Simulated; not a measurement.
## Simulated STM of Ti2NCl2 MXene, 2 layers, AA

What would an STM show on Ti2NCl2 MXene, 2 layers, AA at several biases?

Method: plane-wave DFT, PBE-D3(BJ), built-in PAW, in the first sound run; inputs show where later runs differ.

This is a report of a sequence of runs, with most program output left out.

## 1. The starting structure

The cell holds 10 atoms: 4 Cl, 4 Ti and 2 N. Cell: a = 3.029 Å, b = 3.029 Å, c = 60.601 Å, α = 90.0°, β = 90.0°, γ = 120.0°. Vacuum lies along c.

## 2. Relaxation

The starting cell is a guess, so the in-plane lattice and the atoms are relaxed first, with the slab cut off from its images along the normal.

Input file input.yaml:

```yaml
crystal:
  lattice:
    - [3.02874, 0.0, 0.0]
    - [-1.51437, 2.6229657815, 0.0]
    - [0.0, 0.0, 60.6013324684]
  atoms:
    - { symbol: Cl, position: [0.3333333333, 0.6666666667, 0.37787948] }
    - { symbol: Ti, position: [0.6666666667, 0.3333333333, 0.406431212], spin: 1.0 }
    - { symbol: "N", position: [0.0, 0.0, 0.4261512423] }
    - { symbol: Ti, position: [0.3333333333, 0.6666666667, 0.4458712726], spin: 1.0 }
    - { symbol: Cl, position: [0.6666666667, 0.3333333333, 0.4744230046] }
    - { symbol: Cl, position: [0.3333333333, 0.6666666667, 0.5255769954] }
    - { symbol: Ti, position: [0.6666666667, 0.3333333333, 0.5541287274], spin: -1.0 }
    - { symbol: "N", position: [0.0, 0.0, 0.5738487577] }
    - { symbol: Ti, position: [0.3333333333, 0.6666666667, 0.593568788], spin: -1.0 }
    - { symbol: Cl, position: [0.6666666667, 0.3333333333, 0.62212052] }
  periodic: [true, true, false]
magnetization:
  spin_polarized: true
kpoints:
  mp_grid: { grid: [10, 10, 1] }
hamiltonian:
  xc: pbe
  dispersion: d3bj
scf:
  occupations: { method: fermi_dirac, width: 0.05 }
  convergence: { dr2_threshold: 1.0e-09 }
relax:
  f_tol: 0.015
  max_steps: 90
  cell: {}
output:
  write_potential: true
  write_density: true
  volumetric_format: npy
```

Launch:

```bash
dft run input.yaml --threads 4 --pin off --max-ram 6144MiB --backend cpu --events-out ev --progress --plain --runs-dir out
```

It took 4.7 min on 4 threads of Arm Neoverse V2, shared host; peak memory 1.5 GiB; 18 min of CPU time.

The steps of the relaxation:

```
step  energy less that of the first step (eV)  largest force component (eV/Å)  volume (Å³)
   1                                   0.0000                          1.7080       481.43
   2                                  -1.0309                          0.4286       524.71
   3                                  -1.0827                          0.3500       537.88
   4                                  -1.1006                          0.0812       536.37
   5                                  -1.1012                          0.0551       535.75
   6                                  -1.1015                          0.0016       535.85
  7*                                  -1.1270                          0.0012       535.85
   8                                  -1.1271                          0.0044       536.92
   9                                  -1.1271                          0.0008       537.09
 10*                                  -1.1274                          0.0008       537.09
```

Relaxation steps marked * repeat the geometry before them on a plane-wave basis chosen anew for their cell, so energy and pressure can jump there.

Forces are held to the 6 operations that the run works with; a distortion that breaks them can't arise in this run.

```csv
cell as run,before,after,change
a (Å),3.029,3.199,+5.6 %
b (Å),3.029,3.199,+5.6 %
```

The atoms that moved most (Å, along periodic axes as changes of fractional coordinates times the final cell, across vacuum about the mean position):

| atom | dx | dy | dz | length |
| --- | --- | --- | --- | --- |
| Cl10 | 0.000 | 0.000 | -0.492 | 0.492 |
| Cl1 | 0.000 | 0.000 | 0.492 | 0.492 |
| Ti9 | 0.000 | 0.000 | -0.443 | 0.443 |
| Ti2 | 0.000 | 0.000 | 0.443 | 0.443 |
| N3 | 0.000 | 0.000 | 0.262 | 0.262 |
| N8 | 0.000 | 0.000 | -0.262 | 0.262 |
| Ti4 | 0.000 | 0.000 | 0.084 | 0.084 |
| Ti7 | 0.000 | 0.000 | -0.084 | 0.084 |

This step gave:

```yaml
energy_at_zero_smearing: -15104.5565 eV
```

The lattice constant a goes from 3.029 to 3.199 Å.

## 3. Band densities for the images

This step: plane-wave DFT, PBE-D3(BJ), built-in PAW; Tersoff-Hamann images.

In the Tersoff-Hamann model the current follows the density of the states between the Fermi level and the bias, at the tip's place. That density is a faint tail, so the mesh is dense, empty bands are added and converged tightly, and narrow windows give the spectrum.

The cell differs from the one that the last finished run ended in (c 60.601 → 30.817 Å).

Input file input.yaml:

```yaml
crystal:
  lattice:
    - [3.1990189324, 0.0, 0.0]
    - [-1.5995094662, 2.7704316626, 0.0]
    - [0.0, 0.0, 30.8165524135]
  atoms:
    - { symbol: Cl, position: [0.3333333333, 0.6666666667, 0.2758257928] }
    - { symbol: Ti, position: [0.6666666667, 0.3333333333, 0.3303570962] }
    - { symbol: "N", position: [0.0, 0.0, 0.3632875099] }
    - { symbol: Ti, position: [0.3333333333, 0.6666666667, 0.3962742916] }
    - { symbol: Cl, position: [0.6666666667, 0.3333333333, 0.4505719796] }
    - { symbol: Cl, position: [0.3333333333, 0.6666666667, 0.5494280297] }
    - { symbol: Ti, position: [0.6666666667, 0.3333333333, 0.6037257125] }
    - { symbol: "N", position: [0.0, 0.0, 0.6367124954] }
    - { symbol: Ti, position: [0.3333333333, 0.6666666667, 0.669642905] }
    - { symbol: Cl, position: [0.6666666667, 0.3333333333, 0.7241742072] }
kpoints:
  mp_grid: { grid: [24, 24, 1] }
hamiltonian:
  xc: pbe
  dispersion: d3bj
scf:
  occupations: { method: fermi_dirac, width: 0.05 }
  convergence: { dr2_threshold: 1.0e-09 }
  n_extra_bands: 18
efield:
  axis: 3
  dipole_correction: true
  ramp_position: 0.97
  ramp_width: 0.06
output:
  band_densities:
    - { e_range: [-0.8, 0] }
    - { e_range: [-2.0, 0] }
    - { e_range: [-3.0, 0] }
    - { e_range: [0, 0.8] }
    - { e_range: [0, 2.0] }
    - { e_range: [0, 3.0] }
    - { e_range: [-3.0, -2.8] }
    - { e_range: [-2.8, -2.6] }
    - { e_range: [-2.6, -2.4] }
    - { e_range: [-2.4, -2.2] }
    - { e_range: [-2.2, -2.0] }
    - { e_range: [-2.0, -1.8] }
    - { e_range: [-1.8, -1.6] }
    - { e_range: [-1.6, -1.4] }
    - { e_range: [-1.4, -1.2] }
    - { e_range: [-1.2, -1.0] }
    - { e_range: [-1.0, -0.8] }
    - { e_range: [-0.8, -0.6] }
    - { e_range: [-0.6, -0.4] }
    - { e_range: [-0.4, -0.2] }
    - { e_range: [-0.2, 0.0] }
    - { e_range: [0.0, 0.2] }
    - { e_range: [0.2, 0.4] }
    - { e_range: [0.4, 0.6] }
    - { e_range: [0.6, 0.8] }
    - { e_range: [0.8, 1.0] }
    - { e_range: [1.0, 1.2] }
    - { e_range: [1.2, 1.4] }
    - { e_range: [1.4, 1.6] }
    - { e_range: [1.6, 1.8] }
    - { e_range: [1.8, 2.0] }
    - { e_range: [2.0, 2.2] }
    - { e_range: [2.2, 2.4] }
    - { e_range: [2.4, 2.6] }
    - { e_range: [2.6, 2.8] }
    - { e_range: [2.8, 3.0] }
  band_residual_tolerance: 0.0001
  dos: { projected: true, e_range: [-5, 4] }
  write_potential: true
  write_density: true
  volumetric_format: npy
```

Wall time 60 s (4 threads); peak memory 1.4 GiB.

Numbers from this step:

* energy at zero smearing: -15104.5573 eV
* work function, upper face: 4.282 eV
* dipole along the normal: -2.64e-7 e·Å
* decay constant at -0.8 V: 1.339 Å⁻¹
* decay constant at -2 V: 1.359 Å⁻¹
* decay constant at -3 V: 1.364 Å⁻¹
* decay constant at +0.8 V: 1.102 Å⁻¹
* decay constant at +2 V: 1.047 Å⁻¹
* decay constant at +3 V: 0.9957 Å⁻¹

Tip height over the top atom over a1 and a2. Constant current at the density 1.567e-05 e/Å^3, sample bias +3 V.

Values in Å, 12 rows by 16 columns, each cell a mean:
```
4.478 4.480 4.484 4.489 4.495 4.500 4.503 4.505 4.505 4.503 4.498 4.493 4.487 4.483 4.479 4.478
4.483 4.485 4.489 4.493 4.498 4.501 4.503 4.504 4.502 4.499 4.495 4.491 4.487 4.484 4.482 4.482
4.490 4.492 4.495 4.498 4.501 4.502 4.503 4.502 4.501 4.499 4.495 4.493 4.490 4.489 4.488 4.489
4.498 4.499 4.500 4.501 4.503 4.503 4.503 4.502 4.501 4.500 4.499 4.498 4.497 4.497 4.497 4.497
4.504 4.504 4.503 4.503 4.503 4.503 4.503 4.503 4.504 4.504 4.505 4.505 4.505 4.505 4.505 4.505
4.507 4.505 4.503 4.502 4.501 4.502 4.503 4.505 4.507 4.509 4.511 4.512 4.513 4.512 4.511 4.509
4.505 4.503 4.500 4.499 4.499 4.500 4.504 4.507 4.511 4.514 4.517 4.518 4.518 4.516 4.513 4.509
4.500 4.497 4.494 4.494 4.496 4.499 4.504 4.509 4.514 4.518 4.521 4.521 4.519 4.516 4.510 4.506
4.493 4.490 4.489 4.490 4.494 4.498 4.504 4.510 4.515 4.518 4.520 4.519 4.515 4.510 4.504 4.498
4.485 4.483 4.484 4.487 4.492 4.498 4.504 4.510 4.515 4.517 4.516 4.514 4.508 4.502 4.496 4.490
4.479 4.479 4.481 4.485 4.492 4.498 4.504 4.509 4.512 4.513 4.510 4.506 4.500 4.494 4.487 4.482
4.477 4.478 4.481 4.486 4.493 4.498 4.504 4.507 4.508 4.507 4.503 4.499 4.492 4.487 4.481 4.478
```
Columns: a1 from 0 to 0.958; rows upwards: a2 from 0 to 0.958.

Tip height over the top atom over a1 and a2. Constant current at the density 4.710e-06 e/Å^3, sample bias -0.8 V.

Ten even steps from '_' (2.81 Å) to '@' (3.08 Å):
```
%%%%%%%%######******++++++++******######%%%%%%%%
%%%%%%####****++++++======++++++****####%%%%%%%%
%%%%####****++====--------====++****####%%%%%%%%
%%####**++++==----::::::----==++++**####%%%%%%%%
####****++==--::........::--==++****####%%%%%%%%
####**++==--::..______..::--==++**####%%%%%%%%%%
##**++==--::..________..::--==++**##%%%%%%%%%%%%
##**++==--..__________..--==++**####%%%%%%%%%%##
##**++--::..________..::--++**####%%%%%%%%%%%%##
**++==--::..______..::--==++**##%%%%@@@@@@%%%%##
**++==--::........::--==++**##%%%%@@@@@@@@%%%%##
**++==----::::::----==++**##%%%%@@@@@@@@@@%%%%##
**++++==--------==++++**##%%%%@@@@@@@@@@@@%%%%##
****++==========++****##%%%%@@@@@@@@@@@@@@%%%%##
##**++++++++++++**####%%%%@@@@@@@@@@@@@@@@%%%%##
##******++******####%%%%@@@@@@@@@@@@@@@@@@%%%%##
####********######%%%%@@@@@@@@@@@@@@@@@@@@%%%%##
##############%%%%%%@@@@@@@@@@@@@@@@@@@@@@%%%%%%
############%%%%%%%%@@@@@@@@@@@@@@@@@@@@%%%%%%%%
%%%%%%%%%%%%%%%%%%%%@@@@@@@@@@@@@@@@@@%%%%%%%%%%
%%%%%%%%%%%%%%%%%%%%%%%%%%%%%%%%%%%%%%%%%%%%%%%%
%%%%%%%%%%%%%%%%%%%%%%%%%%%%%%%%%%%%%%%%%%%%%%%%
%%%%%%%%%%%%%%%%####################%%%%%%%%%%%%
%%%%%%%%%%##########**********##########%%%%%%%%
```
Columns: a1 from 0 to 0.958; rows upwards: a2 from 0 to 0.958.

Tip height over the top atom over a1 and a2. Constant current at the density 1.790e-05 e/Å^3, sample bias -2 V.

Values in Å, 12 rows by 16 columns, each cell a mean:
```
2.99 2.99 2.98 2.98 2.97 2.97 2.96 2.96 2.96 2.96 2.97 2.97 2.98 2.99 2.99 2.99
2.99 2.98 2.96 2.95 2.93 2.92 2.91 2.91 2.91 2.92 2.94 2.96 2.98 2.99 3.00 3.00
2.99 2.97 2.94 2.91 2.88 2.87 2.86 2.86 2.89 2.91 2.95 2.97 2.99 3.01 3.01 3.01
2.99 2.96 2.92 2.89 2.85 2.84 2.84 2.86 2.90 2.93 2.97 3.00 3.02 3.03 3.03 3.02
2.99 2.96 2.91 2.88 2.85 2.84 2.86 2.90 2.94 2.98 3.02 3.04 3.05 3.06 3.05 3.03
2.99 2.96 2.91 2.88 2.87 2.88 2.92 2.95 3.00 3.03 3.06 3.07 3.08 3.07 3.06 3.03
2.99 2.96 2.93 2.91 2.91 2.93 2.97 3.01 3.04 3.07 3.09 3.10 3.09 3.08 3.06 3.03
2.99 2.97 2.95 2.94 2.96 2.98 3.02 3.04 3.07 3.09 3.10 3.11 3.10 3.08 3.05 3.03
2.99 2.98 2.97 2.97 2.99 3.02 3.05 3.07 3.09 3.10 3.10 3.10 3.09 3.07 3.04 3.02
2.99 2.98 2.99 3.00 3.01 3.03 3.05 3.07 3.08 3.09 3.09 3.08 3.06 3.05 3.03 3.01
2.99 2.99 3.00 3.00 3.02 3.03 3.04 3.05 3.06 3.06 3.05 3.05 3.03 3.02 3.01 3.00
2.99 2.99 2.99 3.00 3.00 3.01 3.01 3.01 3.01 3.01 3.01 3.01 3.00 3.00 2.99 2.99
```
Columns: a1 from 0 to 0.958; rows upwards: a2 from 0 to 0.958.

Tip height over the top atom over a1 and a2. Constant current at the density 1.846e-05 e/Å^3, sample bias -3 V.

Values in Å, 12 rows by 16 columns, each cell a mean:
```
2.99 2.99 2.98 2.98 2.97 2.96 2.96 2.96 2.96 2.96 2.97 2.97 2.98 2.98 2.99 2.99
2.99 2.98 2.96 2.94 2.92 2.91 2.90 2.90 2.91 2.92 2.94 2.96 2.97 2.99 2.99 3.00
2.99 2.97 2.94 2.91 2.88 2.86 2.85 2.86 2.88 2.91 2.94 2.97 2.99 3.00 3.01 3.01
2.99 2.96 2.92 2.88 2.84 2.83 2.83 2.85 2.90 2.93 2.97 3.00 3.02 3.03 3.03 3.02
2.99 2.96 2.91 2.87 2.84 2.83 2.86 2.89 2.94 2.98 3.02 3.04 3.06 3.06 3.05 3.03
2.99 2.96 2.91 2.88 2.86 2.88 2.91 2.95 3.00 3.03 3.06 3.08 3.08 3.08 3.06 3.03
2.99 2.96 2.92 2.91 2.91 2.93 2.97 3.01 3.05 3.07 3.09 3.10 3.10 3.09 3.06 3.04
2.99 2.96 2.94 2.94 2.96 2.98 3.02 3.05 3.08 3.10 3.11 3.11 3.10 3.09 3.06 3.03
2.99 2.97 2.97 2.97 2.99 3.02 3.05 3.07 3.09 3.10 3.11 3.10 3.09 3.07 3.04 3.02
2.99 2.98 2.98 2.99 3.01 3.03 3.06 3.07 3.09 3.09 3.09 3.08 3.07 3.05 3.03 3.01
2.99 2.99 2.99 3.00 3.02 3.03 3.04 3.05 3.06 3.06 3.06 3.05 3.03 3.02 3.01 3.00
2.99 2.99 2.99 3.00 3.00 3.01 3.01 3.01 3.02 3.01 3.01 3.01 3.00 3.00 2.99 2.99
```
Columns: a1 from 0 to 0.958; rows upwards: a2 from 0 to 0.958.

Density over a1 and a2. Constant height 4.5 Å over the top atom, sample bias -0.8 V.

Ten even steps from '0' (7.23 × 1e-8 e/Å³) to '9' (8.95 × 1e-8 e/Å³):
```
999887665444444566788999
998876544333334456788999
988765433222233456788999
887654322111223456788999
876543211001123456788998
765432100000123456788888
664321000000123466788887
654321000001234567788877
543210000001234567888876
543210000012345678888876
543211001123456778888776
543221112234567788888776
543322223345667889988766
544333334456778899988776
554444445567788999988776
665555566677889999988776
666666667788899999988877
777777777888899999888877
888888888888888888888888
888888888888888888888888
999999888887777778888899
999999887777767777788999
999998877666666667788999
999988766555555566788999
```
Columns: a1 from 0 to 0.958; rows upwards: a2 from 0 to 0.958.

Table of local density of states 4 A over the top atom by energy, zero at the Fermi level; values in e/(Å³ eV):

```csv
energy (eV),mean over the cell,over Cl (atom 10),over Ti (atom 9)
-2.90,9.5e-11,3.6e-18,1.4e-18
-2.70,0,0,0
-2.50,0,0,0
-2.30,0,0,0
-2.10,1.1e-7,1.9e-7,3.6e-8
-1.90,2.3e-7,3.4e-7,1.3e-7
-1.70,4.2e-7,5.4e-7,3.0e-7
-1.50,6.2e-7,7.0e-7,5.4e-7
-1.30,1.3e-6,1.5e-6,1.1e-6
-1.10,1.4e-6,1.6e-6,1.2e-6
-0.90,3.2e-7,3.5e-7,3.0e-7
-0.70,1.4e-7,2.5e-7,5.7e-8
-0.50,9.6e-8,1.4e-7,6.4e-8
-0.30,5.3e-7,5.0e-7,4.3e-7
-0.10,8.2e-7,8.4e-7,7.2e-7
0.10,7.7e-7,7.8e-7,6.9e-7
0.30,7.2e-7,7.9e-7,6.4e-7
0.50,1.1e-5,1.1e-5,1.1e-5
0.70,4.5e-6,4.7e-6,4.5e-6
0.90,8.5e-6,8.7e-6,8.4e-6
1.10,3.2e-5,3.2e-5,3.1e-5
1.30,2.4e-5,2.5e-5,2.3e-5
1.50,1.5e-5,1.7e-5,1.4e-5
1.70,8.0e-6,8.1e-6,8.3e-6
1.90,6.9e-6,6.0e-6,7.6e-6
2.10,8.0e-6,6.8e-6,8.4e-6
2.30,8.6e-6,8.8e-6,8.2e-6
2.50,1.0e-5,1.1e-5,9.7e-6
2.70,1.8e-5,2.1e-5,1.8e-5
2.90,5.5e-5,6.3e-5,5.7e-5
```

States from -0.8 to 0 eV. Planar mean of the window's density against height over the top atom:

```
height over the top atom (Å)  planar mean of the window's density (e/Å³)
                        1.50                                      2.8e-4
                        1.75                                      1.4e-4
                        2.00                                      7.1e-5
                        2.25                                      3.6e-5
                        2.50                                      1.8e-5
                        2.75                                      9.3e-6
                        3.00                                      4.7e-6
                        3.25                                      2.4e-6
                        3.50                                      1.2e-6
                        3.75                                      6.2e-7
                        4.00                                      3.2e-7
                        4.25                                      1.6e-7
                        4.50                                      8.3e-8
                        4.75                                      4.3e-8
                        5.00                                      2.2e-8
                        5.25                                      1.2e-8
                        5.50                                      6.1e-9
                        5.75                                      3.2e-9
                        6.00                                      1.7e-9
                        6.25                                     8.9e-10
                        6.50                                     4.7e-10
                        6.75                                     2.5e-10
                        7.00                                     1.3e-10
```

Projected DOS per atom over height of the atomic layer and energy from the Fermi level. Layers: Cl Ti N Ti Cl Cl Ti N Ti Cl from below.

Values in states/eV, 22 rows by 10 columns, each cell a mean:
```
0.09 0.92 0.73 0.93 0.09 0.09 0.93 0.73 0.92 0.09
0.17 1.79 1.00 1.88 0.18 0.18 1.88 1.00 1.79 0.17
0.15 1.74 0.76 1.56 0.13 0.13 1.56 0.76 1.74 0.15
0.08 1.09 0.23 1.13 0.09 0.09 1.13 0.23 1.09 0.08
0.12 2.02 0.17 2.02 0.12 0.12 2.02 0.17 2.02 0.12
0.22 3.95 0.28 3.97 0.22 0.22 3.97 0.28 3.95 0.22
0.22 2.25 0.15 2.27 0.22 0.22 2.27 0.15 2.25 0.22
0.11 1.35 0.14 1.33 0.10 0.10 1.33 0.14 1.35 0.11
0.09 1.10 0.06 1.09 0.08 0.08 1.09 0.06 1.10 0.09
0.06 0.64 0.03 0.64 0.06 0.06 0.64 0.03 0.64 0.06
0.07 0.83 0.02 0.84 0.07 0.07 0.84 0.02 0.83 0.07
0.03 0.41 0.02 0.41 0.03 0.03 0.41 0.02 0.41 0.03
0.08 0.73 0.06 0.73 0.08 0.08 0.73 0.06 0.73 0.08
0.06 0.59 0.03 0.59 0.06 0.06 0.59 0.03 0.59 0.06
0.03 0.45 0.01 0.45 0.03 0.03 0.45 0.01 0.45 0.03
0.00 0.02 0.00 0.02 0.00 0.00 0.02 0.00 0.02 0.00
0.01 0.00 0.00 0.00 0.01 0.01 0.00 0.00 0.00 0.01
0.25 0.02 0.06 0.01 0.20 0.20 0.01 0.06 0.02 0.25
0.69 0.10 0.09 0.09 0.65 0.65 0.09 0.09 0.10 0.69
1.35 0.21 0.36 0.19 1.36 1.36 0.19 0.36 0.21 1.35
1.78 0.49 1.62 0.49 1.86 1.86 0.49 1.62 0.49 1.78
1.84 0.42 1.50 0.47 1.75 1.75 0.47 1.50 0.42 1.84
```
Columns: height of the atomic layer (Å) from 8.5 to 22.3 (not evenly spaced); rows upwards: energy from the Fermi level (eV) from -4.97 to 3.92.

Band density in the ca plane at fractional y = 0.333, with atoms of Ti and Cl within 0.2 Å of it.

Ten steps, logarithmic in the rise over the least value, from '0' (0.00 Å⁻³) to '9' (0.35 Å⁻³), each cell a mean:
```
00000000000000000000113566544432112221000001
00000000000000000000124798654321023321000000
00000000000000000000125899753210011221000001
00000000000000000000124788654321023321000000
00000000000000000001113565544432112211000011
00000000000000000011111333333454310000000111
00000000000000000012111223332355310000000111
00000000000000000011111334333444211100000111
```
Columns run along c (16.0 Å, from fractional 0.04 to 0.56 of the cell), rows up along a (3.2 Å). Atoms in or near the plane, at fractional coordinates: Ti at (0.33, 0.67), Cl at (0.45, 0.67).

Band density in the ca plane at fractional y = 0.333, with atoms of Ti and Cl within 0.2 Å of it.

Ten steps, logarithmic in the rise over the least value, from '0' (0.00 Å⁻³) to '9' (0.72 Å⁻³), each cell a mean:
```
00000000000000000001123566544442122221000011
00000000000000000000125798655431023332100001
00000000000000000000136899765431022332100001
00000000000000000000124788655431023332000001
00000000000000000001113466544442112221000011
00000000000000000011111344433454311100000111
00000000000000000012111233332355320000000111
00000000000000000011112344444454211110000111
```
Columns run along c (16.0 Å, from fractional 0.04 to 0.56 of the cell), rows up along a (3.2 Å). Atoms in or near the plane, at fractional coordinates: Ti at (0.33, 0.67), Cl at (0.45, 0.67).

(Continued in part 2 of 2.)

[Logs are printed without paths, hosts, clocks, repeated set-up lines and the standing remarks that a program may print on its own settings, such as how far it seeks lower states.]

[Hosts, paths, dates, database ids (printed as entryN), source tags and the programs' standing remarks are cut or masked in the printed files.]
